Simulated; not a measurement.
**Ag(111) / 1 layer Os(0001) / Ag(111): resistance against film thickness**

Aim: what a thin film of another metal adds to the resistance, first Ag(111) / 1 layer Os(0001) / Ag(111).

Calculated with an electronic-structure code; plane-wave DFT, PBE, PAW files; ballistic transport by layer matching (Landauer), zero bias.

Report form: the programs' logs are mostly left out.

## 1. The starting structure

The cell holds 9 atoms: 8 Ag and 1 Os. Its edges and angles: a = 2.889 Å, b = 2.889 Å, c = 20.807 Å, α = 90.0°, β = 90.0°, γ = 120.0°. It derives from Ag and Os. Regions: lead, 8 atoms (8 Ag); films, 1 atom (1 Os). The structure is stacked along c, and the current runs across the ab planes.

## 2. With 1 layer

The film is laid into the lead at the lead's in-plane lattice, and the cell closes on the lead's own image. The mesh across the current, 28×28, is finer than the density's, because channels open and close sharply across the zone. Energies from -1 to 1 eV in steps of 0.036 eV cover the slope of the Fermi function at 300 K, so the program can form a conductance.

File input.yaml:

```yaml
crystal:
  lattice:
    - [2.8893797293, 0.0, 0.0]
    - [-1.4446898646, 2.5022762467, 0.0]
    - [0.0, 0.0, 20.8072899885]
  atoms:
    - { symbol: Ag, position: [0.0, 0.0, 0.0566909163] }
    - { symbol: Ag, position: [0.3333333333, 0.6666666667, 0.1700727489] }
    - { symbol: Ag, position: [0.6666666667, 0.3333333333, 0.2834545815] }
    - { symbol: Ag, position: [0.0, 0.0, 0.396836414] }
    - { symbol: Os, position: [0.3333333333, 0.6666666667, 0.5] }
    - { symbol: Ag, position: [0.6666666667, 0.3333333333, 0.603163586] }
    - { symbol: Ag, position: [0.0, 0.0, 0.7165454185] }
    - { symbol: Ag, position: [0.3333333333, 0.6666666667, 0.8299272511] }
    - { symbol: Ag, position: [0.6666666667, 0.3333333333, 0.9433090837] }
kpoints:
  mp_grid: { grid: [15, 15, 2] }
hamiltonian:
  xc: pbe
scf:
  occupations: { method: fermi_dirac, width: 0.1 }
output:
  transmission: { leads: [[0, 1]], kmesh: [28, 28], e_range: [-1.0, 1.0], de: 0.036 }
  write_potential: true
  write_density: true
  volumetric_format: npy
  elf: true
```

Run with:

```sh
> dft run input.yaml --threads 4 --pin off --max-ram 8192MiB --backend cpu --events-out ev --progress --plain --runs-dir out
```

It took 85 s on 4 threads of Arm Neoverse V1, shared host; peak memory 0.92 GiB.

Numbers from this step:

```yaml
free_energy: -72107.1270 eV
energy_at_zero_smearing: -72107.0577 eV
fermi_energy: 18.17 eV
cell_area: 7.230 Å²
step_of_the_lead_s_potential: 11.8 meV
ballistic_conductance_of_the_lead: 8.45e14 S/m²
estimated_errors_of_the_lead_s_conductance: 0, 3.5, 0.2 % (band edges, k-mesh, distance from neutral)
lead_conductance_per_cell: 0.7884 G₀
conductance_of_the_junction: 5.14e14 S/m²
junction_conductance_per_cell: 0.4796 G₀
estimated_errors_of_the_junction_s_conductance: 0, 0, 5.2, 2.9, 0.2 % (energy step, band edges, k-mesh, leads' steps, distance from neutral)
area_resistance_that_the_stack_adds_contact_term_taken_off_spin_by_spin: 0.7620 fΩ m²
```

Per spin. The transmission, zone mean by energy, zero at the Fermi level:

| energy (eV) | transmission, zone mean |
| --- | --- |
| -1.000 | 0.470 |
| -0.964 | 0.472 |
| -0.892 | 0.472 |
| -0.856 | 0.482 |
| -0.820 | 0.483 |
| -0.784 | 0.478 |
| -0.748 | 0.477 |
| -0.676 | 0.481 |
| -0.640 | 0.475 |
| -0.568 | 0.479 |
| -0.532 | 0.487 |
| -0.496 | 0.501 |
| -0.460 | 0.497 |
| -0.424 | 0.490 |
| -0.352 | 0.490 |
| -0.316 | 0.484 |
| -0.244 | 0.481 |
| -0.208 | 0.477 |
| -0.136 | 0.473 |
| -0.100 | 0.483 |
| -0.064 | 0.484 |
| -0.028 | 0.480 |
| 0.008 | 0.472 |
| 0.080 | 0.480 |
| 0.116 | 0.484 |
| 0.188 | 0.493 |
| 0.224 | 0.504 |
| 0.296 | 0.522 |
| 0.332 | 0.533 |
| 0.404 | 0.571 |
| 0.440 | 0.588 |
| 0.512 | 0.616 |
| 0.548 | 0.601 |
| 0.620 | 0.593 |
| 0.656 | 0.590 |
| 0.728 | 0.587 |
| 0.764 | 0.587 |
| 0.836 | 0.588 |
| 0.872 | 0.589 |
| 0.944 | 0.588 |
| 0.980 | 0.580 |

Per spin. The open channels, zone mean, lead by energy, zero at the Fermi level:

| energy (eV) | open channels, zone mean, lead |
| --- | --- |
| -1.000 | 0.690 |
| -0.928 | 0.690 |
| -0.856 | 0.698 |
| -0.784 | 0.698 |
| -0.712 | 0.698 |
| -0.676 | 0.698 |
| -0.604 | 0.736 |
| -0.532 | 0.782 |
| -0.460 | 0.800 |
| -0.388 | 0.792 |
| -0.316 | 0.792 |
| -0.244 | 0.792 |
| -0.172 | 0.800 |
| -0.100 | 0.792 |
| -0.028 | 0.784 |
| 0.008 | 0.784 |
| 0.080 | 0.815 |
| 0.152 | 0.861 |
| 0.224 | 0.846 |
| 0.296 | 0.846 |
| 0.368 | 0.846 |
| 0.440 | 0.838 |
| 0.512 | 0.838 |
| 0.584 | 0.838 |
| 0.656 | 0.838 |
| 0.692 | 0.838 |
| 0.764 | 0.823 |
| 0.836 | 0.846 |
| 0.908 | 0.876 |
| 0.980 | 0.869 |

Transmission over k1 and k2. At 0.0080 eV from the Fermi level.

Ten even steps from '0' (0.00) to '9' (1.00), each cell a mean:
```
2876488998854782700000000005
4699699999996998600000000000
2469998778778999431000000000
4789998631136999987400000000
6899788752125788789861000000
6899646764223577648997300000
5899613554312345422799730000
2799601232200122220169972000
3479643321000000112236994222
3679986542000000013467897773
6899998764100000002467899986
2278898764310000000246789986
4343499643211000000123457964
2000389851122210001222116996
4000058996124442112444206998
6000004899735765322467636998
6000000379977887421367877998
5000000016899998620137999998
2000000000244999866666899954
3000000000006999799999997995
3300000000007388468999984788
6260244444207082713566653172
```
Columns: k1 (b1) from -0.5 to 0.464; rows upwards: k2 (b2) from -0.5 to 0.464.

Open channels over k1 and k2. At 0.0080 eV from the Fermi level.

Ten even steps from '0' (0.00) to '9' (1.00), each cell a mean:
```
9999999999999999900000000007
9999999999999999940000000000
9999999999999999996000000000
9999999999999999999800000000
9999999999999999999992000000
9999999999999999999999500000
9999999999999999999999970000
9999999999999999999999999100
9999999999996669999999999933
9999999999990004999999999999
9999999999990000299999999999
9999999999999200099999999999
9559999999999944499999999999
9003999999999999999999999999
9000199999999999999999999999
9000007999999999999999999999
9000000599999999999999999999
9000000029999999999999999999
9000000000899999999999999999
9000000000069999999999999999
9500000000009999999999999999
9977777777779999999999999999
```
Columns: k1 (b1) from -0.5 to 0.464; rows upwards: k2 (b2) from -0.5 to 0.464.

ELF in the ca plane at fractional y = 0.667, with atoms of Ag and Os within 0.2 Å of it. It is the smooth field of the valence electrons, not physical close to the nuclei.

Ten even steps from '0' (0.16) to '9' (0.80), each cell a mean:
```
31000000000122100013201222221023100012210000
31000000000123100013201222221023200013210000
10000122000011000001101123211011100001100001
00001465300000000000011367631100000000000025
00003798510000000000012674762200000000000148
00003798510000000000012674762210000000000148
00002566300000000000012377742100000000000036
10000122000011000001001124211001000001100002
```
Columns run along c (16.0 Å, from fractional 0.06 to 0.83 of the cell), rows up along a (2.9 Å). Atoms in or near the plane, at fractional coordinates: Ag at (0.17, 0.33), Os at (0.50, 0.33), Ag at (0.83, 0.33).

Electrostatic potential energy in the ca plane at fractional y = 0.667, with atoms of Ag and Os within 0.2 Å of it. With pseudopotentials it is smooth inside the atoms' cores, unlike the true potential.

Ten even steps from '0' (-26 eV) to '9' (21 eV), each cell a mean:
```
57899999999865789865689998999865689975679999
57899999999865789865689998999865689975579999
78999766899877899987789865689877899987789987
99997323589999999999998510148999999999999853
99985100379999999999997200027999999999999730
99985100379999999999997200027999999999999730
99996312589999999999998400048999999999999852
78998756899877899987899854579987899987789986
```
Columns run along c (16.0 Å, from fractional 0.06 to 0.83 of the cell; values clipped at the 3rd and 97th percentile), rows up along a (2.9 Å). Atoms in or near the plane, at fractional coordinates: Ag at (0.17, 0.33), Os at (0.50, 0.33), Ag at (0.83, 0.33).

Valence density in the ca plane at fractional y = 0.667, with atoms of Ag and Os within 0.2 Å of it. It is the smooth field of the valence electrons, not physical close to the nuclei.

Ten steps, logarithmic in the rise over the least value, from '0' (0 e/Å³) to '9' (18 e/Å³), each cell a mean:
```
43100111001244311134321112211234311134421001
43100111001244311134321112111234321134421001
32101343210123210123211234321123210123211123
11013677420111100011112467642111100011110147
00015899630000000000112578752110000000000269
00015899731000000000012578763100000000000369
11013687520011000011112467642111100001100257
22101344210122210122211234321122210122210124
```
Columns run along c (16.0 Å, from fractional 0.06 to 0.83 of the cell), rows up along a (2.9 Å). Atoms in or near the plane, at fractional coordinates: Ag at (0.17, 0.33), Os at (0.50, 0.33), Ag at (0.83, 0.33).

The lead's potential steps by 12 meV from period to period, small in itself. The program estimates the junction's conductance to 5.2 % from the k-mesh, 0.2 % from the leads' distance from neutral and 2.9 % from their steps.

By hand: 1/G − 1/G_lead = 1/0.514 − 1/0.8449 = 0.762 fΩ m² with G in 10¹⁵ S/m².

## 3. With 3 layers, k-mesh 15×15×1, film layers 3

The stack now holds 3 film layers; the k-mesh follows the cell, and the energies span -0.27 to 0.27 eV.

System of this step: Ag(111) / 3 layers Os(0001) / Ag(111). The cell holds 11 atoms: 8 Ag and 3 Os. Cell: a = 2.889 Å, b = 2.889 Å, c = 24.675 Å, α = 90.0°, β = 90.0°, γ = 120.0°. It derives from Ag and Os. Regions: lead, 8 atoms (8 Ag); films, 3 atoms (3 Os). The structure is stacked along c, and the current runs across the ab planes.

File input.yaml:

```yaml
crystal:
  lattice:
    - [2.8893797293, 0.0, 0.0]
    - [-1.4446898646, 2.5022762467, 0.0]
    - [0.0, 0.0, 24.6751712461]
  atoms:
    - { symbol: Ag, position: [0.0, 0.0, 0.0478045045] }
    - { symbol: Ag, position: [0.3333333333, 0.6666666667, 0.1434135135] }
    - { symbol: Ag, position: [0.6666666667, 0.3333333333, 0.2390225225] }
    - { symbol: Ag, position: [0.0, 0.0, 0.3346315315] }
    - { symbol: Os, position: [0.3333333333, 0.6666666667, 0.421624024] }
    - { symbol: Os, position: [0.6666666667, 0.3333333333, 0.5] }
    - { symbol: Os, position: [0.3333333333, 0.6666666667, 0.578375976] }
    - { symbol: Ag, position: [0.6666666667, 0.3333333333, 0.6653684685] }
    - { symbol: Ag, position: [0.0, 0.0, 0.7609774775] }
    - { symbol: Ag, position: [0.3333333333, 0.6666666667, 0.8565864865] }
    - { symbol: Ag, position: [0.6666666667, 0.3333333333, 0.9521954955] }
kpoints:
  mp_grid: { grid: [15, 15, 1] }
hamiltonian:
  xc: pbe
scf:
  occupations: { method: fermi_dirac, width: 0.1 }
output:
  transmission:
    leads: [[0, 1]]
    kmesh: [28, 28]
    e_range: [-0.27, 0.27]
    de: 0.036
  write_potential: true
  write_density: true
  volumetric_format: npy
```

The job ended after 52 s (4 threads; peak memory 0.94 GiB).

This step gave:

| Property | Result |
| --- | --- |
| free energy | -94875.9592 eV |
| energy at zero smearing | -94875.8877 eV |
| Fermi energy | 19.46 eV |
| step of the lead's potential | 16.2 meV |
| estimated errors of the lead's conductance | 0, 3.5, 0.1 % (band edges, k-mesh, distance from neutral) |
| lead conductance per cell | 0.7882 G₀ |
| conductance of the junction | 2.82e14 S/m² |
| junction conductance per cell | 0.2636 G₀ |
| estimated errors of the junction's conductance | 0.2, 0, 10.1, 8.7, 2.6 % (energy step, band edges, k-mesh, leads' steps, distance from neutral) |
| area resistance that the stack adds (contact term taken off, spin by spin) | 2.356 fΩ m² |

Per spin. Table of transmission, zone mean by energy, zero at the Fermi level:

| energy (eV) | transmission, zone mean |
| --- | --- |
| -0.270 | 0.310 |
| -0.234 | 0.306 |
| -0.198 | 0.296 |
| -0.162 | 0.291 |
| -0.126 | 0.299 |
| -0.090 | 0.291 |
| -0.054 | 0.265 |
| -0.018 | 0.259 |
| 0.018 | 0.259 |
| 0.054 | 0.263 |
| 0.090 | 0.282 |
| 0.126 | 0.281 |
| 0.162 | 0.283 |
| 0.198 | 0.279 |
| 0.234 | 0.265 |
| 0.270 | 0.250 |

The conductance of the junction is 2.8e14 S/m², 45 % under the 5.1e14 S/m² of the last finished run.

## 4. With 5 layers, k-mesh 15×15×1, film layers 5

The stack now holds 5 film layers; the k-mesh follows the cell, and the energies span -0.27 to 0.27 eV.

System of this step: Ag(111) / 5 layers Os(0001) / Ag(111). The cell holds 13 atoms: 8 Ag and 5 Os. Cell: a = 2.889 Å, b = 2.889 Å, c = 28.543 Å, α = 90.0°, β = 90.0°, γ = 120.0°. It derives from Ag and Os. Regions: lead, 8 atoms (8 Ag); films, 5 atoms (5 Os). The structure is stacked along c, and the current runs across the ab planes.

input.yaml, the sections that differ from step 3:

```yaml
crystal:
  lattice:
    - [2.8893797293, 0.0, 0.0]
    - [-1.4446898646, 2.5022762467, 0.0]
    - [0.0, 0.0, 28.5430525037]
  atoms:
    - { symbol: Ag, position: [0.0, 0.0, 0.0413264956] }
    - { symbol: Ag, position: [0.3333333333, 0.6666666667, 0.1239794869] }
    - { symbol: Ag, position: [0.6666666667, 0.3333333333, 0.2066324782] }
    - { symbol: Ag, position: [0.0, 0.0, 0.2892854695] }
    - { symbol: Os, position: [0.3333333333, 0.6666666667, 0.3644895721] }
    - { symbol: Os, position: [0.6666666667, 0.3333333333, 0.4322447861] }
    - { symbol: Os, position: [0.3333333333, 0.6666666667, 0.5] }
    - { symbol: Os, position: [0.6666666667, 0.3333333333, 0.5677552139] }
    - { symbol: Os, position: [0.3333333333, 0.6666666667, 0.6355104279] }
    - { symbol: Ag, position: [0.6666666667, 0.3333333333, 0.7107145305] }
    - { symbol: Ag, position: [0.0, 0.0, 0.7933675218] }
    - { symbol: Ag, position: [0.3333333333, 0.6666666667, 0.8760205131] }
    - { symbol: Ag, position: [0.6666666667, 0.3333333333, 0.9586735044] }
# kpoints, hamiltonian, scf, output: as in step 3
```

Run time: 68 s. Hardware: 4 threads; peak memory 1.2 GiB.

This step gave:

- free energy: -117644.0423 eV
- energy at zero smearing: -117643.9394 eV
- Fermi energy: 20.34 eV
- step of the lead's potential: 15 meV
- ballistic conductance of the lead: 8.44e14 S/m²
- estimated errors of the lead's conductance: 0, 3.6, 0.1 % (band edges, k-mesh, distance from neutral)
- lead conductance per cell: 0.7879 G₀
- conductance of the junction: 2.53e14 S/m²
- junction conductance per cell: 0.2363 G₀
- estimated errors of the junction's conductance: 0.5, 0, 15.7, 13.7, 2.4 % (energy step, band edges, k-mesh, leads' steps, distance from neutral)
- area resistance that the stack adds (contact term taken off, spin by spin): 2.765 fΩ m²

Per spin. The transmission, zone mean by energy, zero at the Fermi level:

| energy (eV) | transmission, zone mean |
| --- | --- |
| -0.270 | 0.196 |
| -0.234 | 0.198 |
| -0.198 | 0.198 |
| -0.162 | 0.203 |
| -0.126 | 0.215 |
| -0.090 | 0.230 |
| -0.054 | 0.222 |
| -0.018 | 0.241 |
| 0.018 | 0.238 |
| 0.054 | 0.232 |
| 0.090 | 0.235 |
| 0.126 | 0.248 |
| 0.162 | 0.258 |
| 0.198 | 0.265 |
| 0.234 | 0.278 |
| 0.270 | 0.293 |

The conductance of the junction is 2.5e14 S/m², 10 % under the 2.8e14 S/m² of the last finished run, within the error estimates, leads' steps apart, of 10 and 16 %.

## 5. With 7 layers, k-mesh 15×15×1, film layers 7

The stack now holds 7 film layers; the k-mesh follows the cell, and the energies span -0.27 to 0.27 eV.

System of this step: Ag(111) / 7 layers Os(0001) / Ag(111). The cell holds 15 atoms: 8 Ag and 7 Os. Cell: a = 2.889 Å, b = 2.889 Å, c = 32.411 Å, α = 90.0°, β = 90.0°, γ = 120.0°. It derives from Ag and Os. Regions: lead, 8 atoms (8 Ag); films, 7 atoms (7 Os). The structure is stacked along c, and the current runs across the ab planes.

File input.yaml:

```yaml
crystal:
  lattice:
    - [2.8893797293, 0.0, 0.0]
    - [-1.4446898646, 2.5022762467, 0.0]
    - [0.0, 0.0, 32.4109337614]
  atoms:
    - { symbol: Ag, position: [0.0, 0.0, 0.0363946421] }
    - { symbol: Ag, position: [0.3333333333, 0.6666666667, 0.1091839264] }
    - { symbol: Ag, position: [0.6666666667, 0.3333333333, 0.1819732106] }
    - { symbol: Ag, position: [0.0, 0.0, 0.2547624948] }
    - { symbol: Os, position: [0.3333333333, 0.6666666667, 0.3209918317] }
    - { symbol: Os, position: [0.6666666667, 0.3333333333, 0.3806612211] }
    - { symbol: Os, position: [0.3333333333, 0.6666666667, 0.4403306106] }
    - { symbol: Os, position: [0.6666666667, 0.3333333333, 0.5] }
    - { symbol: Os, position: [0.3333333333, 0.6666666667, 0.5596693894] }
    - { symbol: Os, position: [0.6666666667, 0.3333333333, 0.6193387789] }
    - { symbol: Os, position: [0.3333333333, 0.6666666667, 0.6790081683] }
    - { symbol: Ag, position: [0.6666666667, 0.3333333333, 0.7452375052] }
    - { symbol: Ag, position: [0.0, 0.0, 0.8180267894] }
    - { symbol: Ag, position: [0.3333333333, 0.6666666667, 0.8908160736] }
    - { symbol: Ag, position: [0.6666666667, 0.3333333333, 0.9636053579] }
kpoints:
  mp_grid: { grid: [15, 15, 1] }
hamiltonian:
  xc: pbe
scf:
  occupations: { method: fermi_dirac, width: 0.1 }
output:
  transmission:
    leads: [[0, 1]]
    kmesh: [28, 28]
    e_range: [-0.27, 0.27]
    de: 0.036
  write_potential: true
  write_density: true
  volumetric_format: npy
```

Elapsed: 86 s, on 4 threads; peak memory 1.4 GiB.

Numbers from this step:

| Property | Result |
| --- | --- |
| free energy | -140412.3199 eV |
| energy at zero smearing | -140412.1992 eV |
| Fermi energy | 21.04 eV |
| step of the lead's potential | 19.8 meV |
| ballistic conductance of the lead | 8.45e14 S/m² |
| estimated errors of the lead's conductance | 0, 3.4, 0.2 % (band edges, k-mesh, distance from neutral) |
| lead conductance per cell | 0.7889 G₀ |
| conductance of the junction | 1.50e14 S/m² |
| junction conductance per cell | 0.1403 G₀ |
| estimated errors of the junction's conductance | 1.3, 0, 16.6, 34.2, 19 % (energy step, band edges, k-mesh, leads' steps, distance from neutral) |
| area resistance that the stack adds (contact term taken off, spin by spin) | 5.47 fΩ m² |

Per spin. Table of transmission, zone mean by energy, zero at the Fermi level:

| energy (eV) | transmission, zone mean |
| --- | --- |
| -0.270 | 0.168 |
| -0.234 | 0.181 |
| -0.198 | 0.184 |
| -0.162 | 0.175 |
| -0.126 | 0.171 |
| -0.090 | 0.196 |
| -0.054 | 0.173 |
| -0.018 | 0.150 |
| 0.018 | 0.124 |
| 0.054 | 0.0966 |
| 0.090 | 0.121 |
| 0.126 | 0.148 |
| 0.162 | 0.161 |
| 0.198 | 0.170 |
| 0.234 | 0.189 |
| 0.270 | 0.216 |

The conductance of the junction is 1.5e14 S/m², 41 % under the 2.5e14 S/m² of the last finished run.

[end of part 1 of 2]

[Logs are printed without paths, hosts, clocks, repeated set-up lines and the standing remarks that a program may print on its own settings, such as how far it seeks lower states.]

[Hosts, paths, dates, database ids (printed as entryN), source tags and the programs' standing remarks are cut or masked in the printed files.]
